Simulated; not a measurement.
# Bi2Te3 (quintuple layer): a band-gap study from PBE to G0W0 at the band limit

Wanted: the gap of Bi2Te3 (quintuple layer) by functionals, hybrids and G0W0, carried to the basis limit, with what remains uncertain.

Method: density functionals, hybrids, G0W0, plane waves, PAW.

## Step 1: Set-up

The cell holds 5 atoms: 3 Te and 2 Bi. Its edges and angles: a = 4.426 Å, b = 4.426 Å, c = 38.300 Å, α = 90.0°, β = 90.0°, γ = 120.0°. Vacuum lies along c.

The structure was relaxed with PBE. The runs that relaxed it are not among those shown. Spin-orbit coupling is left out unless a step names it. The Coulomb interaction is cut off across the vacuum.

## Step 2: PBE bands

The cheap functional maps the bands first; the places of the edges decide which points the dearer methods must see.

This step: DFT, PBE, plane waves, PAW; PAW set soft_1.

Contents of input.yaml:

```yaml
crystal:
  lattice:
    - [4.4255494105, 0.0, 0.0]
    - [-2.2127747053, 3.8326382152, 0.0]
    - [0.0, 0.0, 38.3]
  atoms:
    - { symbol: Te, position: [0.0, 0.0, 0.5] }
    - { symbol: Bi, position: [0.3333333333, 0.6666666667, 0.5538264211] }
    - { symbol: Bi, position: [0.6666666667, 0.3333333333, 0.4461735789] }
    - { symbol: Te, position: [0.6666666667, 0.3333333333, 0.5988334388] }
    - { symbol: Te, position: [0.3333333333, 0.6666666667, 0.4011665612] }
  periodic: [true, true, false]
kpoints:
  mp_grid: { grid: [6, 6, 1] }
  band_path:
    path:
      - [0, 0, 0]
      - [0.5, 0, 0]
      - [0.3333333333333, 0.3333333333333, 0]
      - [0, 0, 0]
    npoints: 10
hamiltonian:
  xc: pbe
  pseudopotentials: { kind: paw, paw: { folder: soft_1 } }
scf:
  occupations: { method: fermi_dirac, width: 0.02 }
  n_extra_bands: 5
output:
  eigenvalues: true
  write_density: true
  write_potential: true
  elf: true
  volumetric_format: npy
```

Command:

```sh
$ dft run input.yaml --threads 4 --pin off --max-ram 17510MiB --backend cpu --events-out ev --progress --plain --runs-dir out
```

Numbers of over 12 decimals in the logs are rounded to 6 here.

Output:

```text
scf.n_extra_bands = 5 over 39 filled bands (N_el = 78.0): the run solves 44 bands
Engine: dft, aarch64-unknown-linux-gnu
Pseudopotentials: kind: paw
Pseudopotential: Te, paw, valence charge 16, recommended cutoff 420 eV (normal), soft_1/Te.paw
Pseudopotential: Bi, paw, valence charge 15, recommended cutoff 420 eV (normal), soft_1/Bi.paw
Functional definition: PBE
  parameter kappa = 0.804
  parameter beta = 0.066725
  exchange = pbe_x(kappa = kappa, mu = beta*pi^2/3)
  correlation = pbe_c(beta = beta)
Crystal: 5 atoms, lattice volume = 649.627 Å³
Basis set: ecut = 420 eV, 12783 PW (Γ)
Bands: 44, of which v1, the nominal top of the filled ones, is band 39 counted from 1 (38 counted from 0)
Symmetry: 12 space group operations
Space group: P-3m1 (ITA 164), of the structure as read, at distance tolerance 8.7e-5 Å
k-points: 7 of 36
Non-local potential: Te, projectors of the file, l = 0: 2, l = 1: 2, l = 2: 2, l = 3: 1
Non-local potential: Bi, projectors of the file, l = 0: 2, l = 1: 2, l = 2: 2, l = 3: 1
PAW form: soft (Blöchl's): semilocal exchange-correlation on the pseudo side does not see the compensation charge
PAW one-centre angular grid: Te, 590 points (default); XC on 64 Gauss nodes
PAW one-centre angular grid: Bi, 590 points (default); XC on 64 Gauss nodes
Initial density: superposition of atomic densities (neutral atoms: chi_scale 0, normalization atom)
Initial wavefunctions: pseudopotential atomic-orbital guess
Functional: x = pbe(κ = 0.804, μ = 0.219515), c = pbe(β = 0.066725)
iter 1 solved again at ethr=2.24e-3 eV; its pass at ethr=3.10e-3 eV (dr2=1.74e0 eV) is discarded
SCF iter   1: F=—  HF=-45740.151242 eV  |F-HF|=—  |Δ(HF+E_count)|=         —  Δρ=1.02e-2  dr2=1.74e0  ethr=2.24e-3  ⟨swp⟩=1.1  Hψ=2110  notcnv=0
preconditioner: auto → Resta (q_TF=auto, 1.916 Å⁻¹)  ε∞=2.1  [insulator: Δε(μ)=1.267 eV  Ē_g=7.486 eV  σ=0.020 eV  W_gap=1.00  n_scr=100 (ndim 8)  ℏωp=7.7 eV  f_vac=0.702  D(μ)=0.00/eV (n_scr^D=0)  ε∞_Penn≈2.1  vacuum switching on, ρ_ref=4.1e-3 e/Å³]
SCF iter   2: F=—  HF=-45739.893478 eV  |F-HF|=—  |Δ(HF+E_count)|=   2.58e-1  Δρ=4.96e-3  dr2=1.14e0  ethr=2.23e-3  ⟨swp⟩=4.0  Hψ=549  notcnv=0
SCF iter   3: F=—  HF=-45739.851287 eV  |F-HF|=—  |Δ(HF+E_count)|=   4.22e-2  Δρ=3.92e-3  dr2=6.27e-1  ethr=1.46e-3  ⟨swp⟩=4.0  Hψ=488  notcnv=0  defer=6
SCF iter   4: F=—  HF=-45739.796472 eV  |F-HF|=—  |Δ(HF+E_count)|=   5.48e-2  Δρ=1.99e-3  dr2=6.61e-2  ethr=8.03e-4  ⟨swp⟩=2.4  Hψ=432  notcnv=0  defer=6
SCF iter   5: F=—  HF=-45739.791431 eV  |F-HF|=—  |Δ(HF+E_count)|=   5.04e-3  Δρ=5.47e-4  dr2=8.68e-3  ethr=8.47e-5  ⟨swp⟩=3.1  Hψ=444  notcnv=0  defer=6
SCF iter   6: F=—  HF=-45739.791046 eV  |F-HF|=—  |Δ(HF+E_count)|=   3.84e-4  Δρ=1.08e-4  dr2=7.06e-5  ethr=1.11e-5  ⟨swp⟩=2.7  Hψ=443  notcnv=0  defer=6
SCF iter   7: F=—  HF=-45739.791200 eV  |F-HF|=—  |Δ(HF+E_count)|=   1.53e-4  Δρ=3.46e-5  dr2=5.36e-6  ethr=9.05e-8  ⟨swp⟩=3.7  Hψ=755  notcnv=0  defer=6
SCF iter   8: F=—  HF=-45739.791202 eV  |F-HF|=—  |Δ(HF+E_count)|=   2.13e-6  Δρ=1.74e-5  dr2=3.72e-6  ethr=6.88e-9  ⟨swp⟩=2.7  Hψ=652  notcnv=0  defer=6
SCF iter   9: F=—  HF=-45739.791201 eV  |F-HF|=—  |Δ(HF+E_count)|=   7.56e-7  Δρ=4.00e-6  dr2=1.06e-7  ethr=1.28e-10  ⟨swp⟩=12.3  Hψ=1481  notcnv=0
SCF iter  10: F=-45739.791201 eV  HF=-45739.791201 eV  |F-HF|=2.31e-9  |Δ(HF+E_count)|=  1.82e-10  Δρ=7.53e-7  dr2=4.84e-9  ethr=1.28e-10  ⟨swp⟩=3.0  Hψ=652  notcnv=0
SCF 1 converged in 10 iterations: F = -45739.791201 eV  dr2 = 4.84e-9
[...]
NSCF: frozen V_eff on 31 k-points
WARN: The output density's exchange-correlation potential varies sharply where the density is thin. Do not read a vacuum level from v_tot or v_xc, or from such a field of the output density. On a cell that repeats whose density bears no net charge and no dipole along the vacuum's axis use v_es (v_loc + v_h of the components); under efield.dipole_correction with no amplitude use v_es + v_field, which holds any externa [...]
SCF converged after 10 iterations
Free energy (F): -45739.791201 eV
Harris-Foulkes:  -45739.791201 eV  (|F-HF|=2.31e-9)
Internal energy: -45739.791201 eV  (E = F + TS)
E sigma→0 (E₀):  -45739.791201 eV
Fermi energy:    -4.963850 eV
--- Per-component energies (eV) ---
  E_band       = -2085.945237
  E_kinetic    = 1017.849827
  E_local      = -214406.160802  (includes V_loc(G=0)·N_el)
  E_nonlocal   = 1014.633921
  E_hartree    = 106313.222661
  E_xc         = -669.831260
  E_vxc        = -566.317408  (∫ρ·V_xc dr)
  E_paw        = -35337.018482  (= ΣΔE_a)
  E_vpaw       = -1772.398646  (= ΣTr[D̂ρ^β])
  E_aug_tail   = 0.000673  (compensation charges beyond the density's cutoff)
  E_ewald      = 96327.512260
  E_smearing   = -0.000000  (= −TS)
  E_closure    = 0.000000  (closes the sum)
  Σ components = -45739.791201   (vs F -45739.791201, Δ=0.00e0)
--- Band table (eV; the first three rows and the last of 7) ---
  k-point 0: bands = [... 35 lower, -6.1895, -5.9179, -5.7187, -5.7187, -4.4857, -3.8529, -3.8529, -3.1048, ... 1 higher]
  k-point 1: bands = [... 35 lower, -6.5911, -5.8037, -5.6631, -5.4779, -4.0213, -3.5127, -3.4394, -2.7672, ... 1 higher]
  k-point 2: bands = [... 35 lower, -6.9379, -6.2809, -5.8529, -5.8150, -3.8836, -3.2044, -3.0312, -2.2654, ... 1 higher]
  k-point 6: bands = [... 35 lower, -7.6002, -6.4675, -5.8174, -5.8174, -3.4477, -2.8643, -2.8643, -1.5925, ... 1 higher]
```

Run time: 11 s. Hardware: 4 threads of Arm Neoverse V1, shared host; peak memory 1.1 GiB.

In the SCF lines HF is the Harris–Foulkes energy and dr2 the Hartree energy of the density residual, in eV; the loop may stop once dr2 is under the threshold and the program's other checks hold. Hψ counts applications of the Hamiltonian.

This step gave:

```yaml
filled_bands: 39
gap: 0.9523 eV
valence_top_at: k = (0.100, 0.100, 0.000)
conduction_bottom_at: Γ
least_direct_gap: 1.233 eV
cell_height: 38.3 Å
thickness_between_outer_atoms: 7.571 Å
ionisation_potential_top_face: 5.438 eV
electron_affinity_top_face: 4.486 eV
```

The gap is indirect, with the least direct gap 0.28 eV higher.

Electronic bands along the path, in eV, zero at the top of the highest nominally filled band:

```tsv
point	band 36	band 37	band 38	band 39	band 40	band 41	band 42	band 43
Γ	-0.75	-0.48	-0.28	-0.28	0.95	1.59	1.59	2.33
halfway	-1.18	-0.83	-0.29	-0.11	1.49	2.13	2.36	3.00
M	-1.68	-0.96	-0.60	-0.48	1.52	2.27	2.31	3.28
halfway	-1.99	-0.85	-0.56	-0.34	1.98	2.21	2.46	3.56
K	-2.16	-1.03	-0.38	-0.38	1.99	2.57	2.57	3.85
halfway	-1.37	-0.58	-0.29	-0.17	1.74	2.24	2.27	2.95
Γ	-0.75	-0.48	-0.28	-0.28	0.95	1.59	1.59	2.33
```

Electrostatic potential energy in the ca plane at fractional y = 0.333, with atoms of Bi and Te within 0.2 Å of it. With pseudopotentials it is smooth inside the atoms' cores, unlike the true potential.

Ten even steps from '0' (-40 eV) to '9' (0 eV), each cell a mean:
```
99999999999999999999998767789999999999887789
99999999999999999999986311478999999998731147
99999999999999999999973000058999999998415415
99999999999999999999871000037999999997239933
99999999999999999999871000048999999998328723
99999999999999999999984100168999999998611126
99999999999999999999987544689999999999864568
99999999999999999999998888899999999888888899
99999999999999999998889999999888988888899999
99999999999999999988889999999888888778899999
99999999999999999988889999999888888878899999
99999999999999999998899888999988998888999999
```
Columns run along c (16.0 Å, from fractional 0.21 to 0.63 of the cell; values clipped at the 3rd and 97th percentile), rows up along a (4.4 Å). Atoms in or near the plane, at fractional coordinates: Bi at (0.45, 0.67), Te at (0.60, 0.67).

ELF in the ca plane at fractional y = 0.333, with atoms of Bi and Te within 0.2 Å of it. It is the smooth field of the valence electrons, not physical close to the nuclei.

Ten even steps from '0' (0.00) to '9' (0.73), each cell a mean:
```
00000000000000013456654445433555321235788899
00000000000000000123334555543222110147865679
00000000000000000001235423554110000257631258
00000000000000000001245222464200000257520037
00000000000000000001245322464100000257520138
00000000000000000112235544553211100147753469
00000000000000012344444555543344211236877789
00000000000000124677765443334677532234678888
00000000000001246888876421247888643443344433
00000000000001357998886411258998744443321100
00000000000001257998886421247888744443322211
00000000000000135788875432236787633333456765
```
Columns run along c (16.0 Å, from fractional 0.21 to 0.63 of the cell), rows up along a (4.4 Å). Atoms in or near the plane, at fractional coordinates: Bi at (0.45, 0.67), Te at (0.60, 0.67).

## Step 3: PBE+SOC

The many-body steps leave out spin-orbit coupling, so its effect is taken from a two-component run, with twice the bands.

This step: DFT, PBE with spin-orbit coupling, plane waves, PAW; PAW set soft_1.

Edit input.yaml of step 2 so:

```diff
@@ -23,11 +23,10 @@
   xc: pbe
-  pseudopotentials: { kind: paw, paw: { folder: soft_1 } }
+  pseudopotentials: { kind: paw_fr, paw: { folder: soft_1 } }
 scf:
   occupations: { method: fermi_dirac, width: 0.02 }
-  n_extra_bands: 5
+  n_extra_bands: 10
+magnetization:
+  noncollinear: true
+  spin_orbit: true
 output:
   eigenvalues: true
-  write_density: true
-  write_potential: true
-  elf: true
-  volumetric_format: npy
```

Output:

```text
[...]
non-collinear run that drives no moment, with spin-orbit: no starting moment large enough to seed its density (crystal.atoms[].spin), no starting occupations that ask for one, no magnetisation constraint and no magnetic field, so the semilocal B_xc is pinned to zero
Crystal: 5 atoms, lattice volume = 649.627 Å³
Basis set: ecut = 420 eV, 12783 PW (Γ)
[...]
k-point 0: bands = [... 74 lower, -5.5906, -5.5906, -5.3861, -5.3861, -5.0846, -5.0846, -4.1287, -4.1287, ... 6 higher]
  k-point 1: bands = [... 74 lower, -5.5642, -5.5642, -5.2830, -5.2830, -4.4437, -4.4437, -3.8172, -3.8172, ... 6 higher]
  k-point 2: bands = [... 74 lower, -5.8255, -5.8255, -5.5549, -5.5549, -4.1908, -4.1908, -3.1120, -3.1120, ... 6 higher]
  k-point 6: bands = [... 74 lower, -5.7696, -5.7696, -5.7462, -5.7462, -3.6640, -3.6640, -3.2389, -3.2389, ... 6 higher]
[key lines of the parts left out:]
SCF converged after 9 iterations
Magnetization: |M| = 0.0000 μB,  M = (+0.0000, +0.0000, +0.0000) μB
Free energy (F): -45831.487687 eV
Fermi energy:    -5.165713 eV
```

The job ended after 2.2 min (4 threads; peak memory 3.5 GiB; 8.9 min of CPU time).

This step gave:

```
gap                             : 0.1977 eV
valence top at                  : k = (0.200, 0.000, 0.000)
conduction bottom at            : Γ
least direct gap                : 0.3015 eV
ionisation potential (top face) : 5.282 eV
electron affinity (top face)    : 5.085 eV
```

The gap by band count is 0.20 eV. The coupling has all but closed it or inverted the bands, so the difference from PBE may be no measure of the shift.

## Step 4: r2SCAN

The meta-GGA depends on the orbitals through the kinetic-energy density, which usually opens the gap somewhat.

This step: DFT, r2SCAN, plane waves, PAW; PAW set soft_1.

Contents of input.yaml:

```yaml
crystal:
  lattice:
    - [4.4255494105, 0.0, 0.0]
    - [-2.2127747053, 3.8326382152, 0.0]
    - [0.0, 0.0, 38.3]
  atoms:
    - { symbol: Te, position: [0.0, 0.0, 0.5] }
    - { symbol: Bi, position: [0.3333333333, 0.6666666667, 0.5538264211] }
    - { symbol: Bi, position: [0.6666666667, 0.3333333333, 0.4461735789] }
    - { symbol: Te, position: [0.6666666667, 0.3333333333, 0.5988334388] }
    - { symbol: Te, position: [0.3333333333, 0.6666666667, 0.4011665612] }
  periodic: [true, true, false]
kpoints:
  mp_grid: { grid: [6, 6, 1] }
  band_path:
    path:
      - [0.0, 0.0, 0.0]
      - [0.5, 0.0, 0.0]
      - [0.3333333333, 0.3333333333, 0.0]
      - [0.1, 0.1, 0.0]
    npoints: 1
hamiltonian:
  xc: r2scan
  pseudopotentials: { kind: paw, paw: { folder: soft_1 } }
scf:
  occupations: { method: fixed }
  n_extra_bands: 5
output:
  eigenvalues: true
  write_density: true
  write_potential: true
  elf: true
  volumetric_format: npy
```

Output:

```text
[...]
Crystal: 5 atoms, lattice volume = 649.627 Å³
Basis set: ecut = 500 eV, 16267 PW (Γ), exchange–correlation on 144×144×1152 points (64 copies of the dense FFT grid, shifted against one another)
Bands: 44, of which v1, the nominal top of the filled ones, is band 39 counted from 1 (38 counted from 0)
Symmetry: 12 space group operations
[...]
k-points: 7 of 36
[...]
--- Band table (eV; the first three rows and the last of 7) ---
  k-point 0: bands = [... 35 lower, -6.4327, -6.1054, -6.0205, -6.0205, -4.4220, -3.9635, -3.9635, -3.0664, ... 1 higher]
  k-point 1: bands = [... 35 lower, -6.8975, -6.0260, -5.9669, -5.7153, -4.0178, -3.6123, -3.4681, -2.7340, ... 1 higher]
  k-point 2: bands = [... 35 lower, -7.2115, -6.5882, -6.1201, -6.0622, -3.8693, -3.2831, -3.0480, -2.2159, ... 1 higher]
  k-point 6: bands = [... 35 lower, -7.9231, -6.7806, -6.0708, -6.0708, -3.4430, -2.8776, -2.8776, -1.5652, ... 1 higher]
[key lines of the parts left out:]
SCF converged after 9 iterations
Free energy (F): -45812.637358 eV
Fermi energy:    -5.715255 eV
```

Elapsed: 15 s, on 4 threads; peak memory 2.4 GiB; 57 s of CPU time.

Numbers from this step:

| Quantity | Value |
| --- | --- |
| gap | 1.256 eV |
| valence top at | k = (0.100, 0.100, 0.000) |
| conduction bottom at | Γ |
| least direct gap | 1.599 eV |
| ionisation potential (top face) | 5.678 eV |
| electron affinity (top face) | 4.422 eV |

The gap stands +0.30 eV against PBE.

## Step 5: HSE06

The screened hybrid is the usual rung above semilocal functionals: a quarter of exact exchange, cut off beyond a few ångström.

This step: DFT, HSE06, plane waves, PAW; PAW set soft_1.

Edit input.yaml of step 4 so:

```diff
@@ -13,3 +13,3 @@
 kpoints:
-  mp_grid: { grid: [6, 6, 1] }
+  mp_grid: { grid: [3, 3, 1] }
   band_path:
@@ -22,3 +22,3 @@
 hamiltonian:
-  xc: r2scan
+  xc: hse06
   pseudopotentials: { kind: paw, paw: { folder: soft_1 } }
@@ -27,2 +27,3 @@
   n_extra_bands: 5
+  convergence: { dr2_threshold: 1.0e-10 }
 output:
```

Output:

```text
[...]
davidson cushion auto → on  (no smearing: the cushion is to keep the highest requested band from converging to the state above it; pin scf.eigensolver.cushion to override)
Crystal: 5 atoms, lattice volume = 649.627 Å³
Basis set: ecut = 420 eV, 12783 PW (Γ)
Bands: 44, of which v1, the nominal top of the filled ones, is band 39 counted from 1 (38 counted from 0)
Symmetry: 12 space group operations
[...]
k-points: 3 of 9
[...]
Internal energy: -45760.156416 eV  (E = F + TS)
E sigma→0 (E₀):  -45760.156416 eV
Fermi energy:    -6.221077 eV
[...]
--- Band table (eV) ---
  k-point 0: bands = [... 35 lower, -6.6512, -6.2881, -6.2211, -6.2211, -4.3952, -3.8342, -3.8342, -2.9594, ... 1 higher]
  k-point 1: bands = [... 35 lower, -7.4772, -6.8071, -6.3219, -6.2551, -3.8013, -3.1301, -2.9196, -2.0639, ... 1 higher]
  k-point 2: bands = [... 35 lower, -8.2380, -6.9975, -6.2642, -6.2642, -3.3474, -2.7301, -2.7301, -1.3639, ... 1 higher]
  the weakly bound empty levels are not read free of the cell's end (exact_exchange)
[key lines of the parts left out:]
Free energy (F): -45760.156416 eV
```

Run time: 1.9 min. Hardware: 4 threads; peak memory 5.9 GiB.

Numbers from this step:

```
gap                             : 1.444 eV
valence top at                  : k = (0.100, 0.100, 0.000)
conduction bottom at            : Γ
least direct gap                : 1.826 eV
ionisation potential (top face) : 5.839 eV
electron affinity (top face)    : 4.395 eV
```

The gap stands +0.49 eV against PBE.

## Step 6: PBE0

PBE0 keeps its quarter of exact exchange at all distances, which suits crystals with ε∞ near 4 best.

This step: DFT, PBE0, plane waves, PAW; PAW set soft_1.

Edit input.yaml of step 5 so:

```diff
@@ -22,3 +22,3 @@
 hamiltonian:
-  xc: hse06
+  xc: pbe0
   pseudopotentials: { kind: paw, paw: { folder: soft_1 } }
@@ -27,8 +27,3 @@
   n_extra_bands: 5
-  convergence: { dr2_threshold: 1.0e-10 }
 output:
   eigenvalues: true
-  write_density: true
-  write_potential: true
-  elf: true
-  volumetric_format: npy
```

Output:

```text
[...]
Crystal: 5 atoms, lattice volume = 649.627 Å³
Basis set: ecut = 420 eV, 12783 PW (Γ)
Bands: 44, of which v1, the nominal top of the filled ones, is band 39 counted from 1 (38 counted from 0)
Symmetry: 12 space group operations
[...]
k-points: 3 of 9
[...]
SCF iter   7: F=-45739.789222 eV  HF=-45739.789244 eV  |F-HF|=2.21e-5  |Δ(HF+E_count)|=   1.11e-4  Δρ=9.11e-5  dr2=3.48e-5  ethr=3.24e-7  ⟨swp⟩=4.7  Hψ=457  notcnv=0
[...]
Internal energy: -45751.377803 eV  (E = F + TS)
E sigma→0 (E₀):  -45751.377803 eV
Fermi energy:    -6.548258 eV
[...]
--- Band table (eV) ---
  k-point 0: bands = [... 35 lower, -7.0009, -6.6119, -6.5483, -6.5483, -4.0919, -3.5313, -3.5313, -2.6253, ... 1 higher]
  k-point 1: bands = [... 35 lower, -7.8417, -7.1403, -6.6495, -6.5787, -3.4962, -2.8170, -2.6040, -1.7170, ... 1 higher]
  k-point 2: bands = [... 35 lower, -8.6193, -7.3222, -6.5835, -6.5835, -3.0341, -2.4144, -2.4144, -1.0071, ... 1 higher]
  the weakly bound empty levels are not read free of the cell's end (exact_exchange)
[key lines of the parts left out:]
Free energy (F): -45751.377803 eV
```

Run time: 1.8 min. Hardware: 4 threads; peak memory 5.9 GiB; 7 min of CPU time.

This step gave:

```
gap                             : 1.983 eV
valence top at                  : k = (0.100, 0.100, 0.000)
conduction bottom at            : Γ
least direct gap                : 2.358 eV
ionisation potential (top face) : 6.075 eV
electron affinity (top face)    : 4.092 eV
```

The gap stands +1.03 eV against PBE.

[end of part 1 of 2]

[Paths, hosts, dates, memory and timing lines, banners, echoed tables and standing remarks are left out of the program output.]

[Logs are printed without paths, hosts, clocks, repeated set-up lines and the standing remarks that a program may print on its own settings, such as how far it seeks lower states.]

[Runs of the session that timed out or met a known fault of the program may be left out.]

[Cells called generated may have been cut or substituted from an entry of the Crystallography Open Database or the Materials Project.]

[Hosts, paths, dates, database ids (printed as entryN), source tags and the programs' standing remarks are cut or masked in the printed files.]
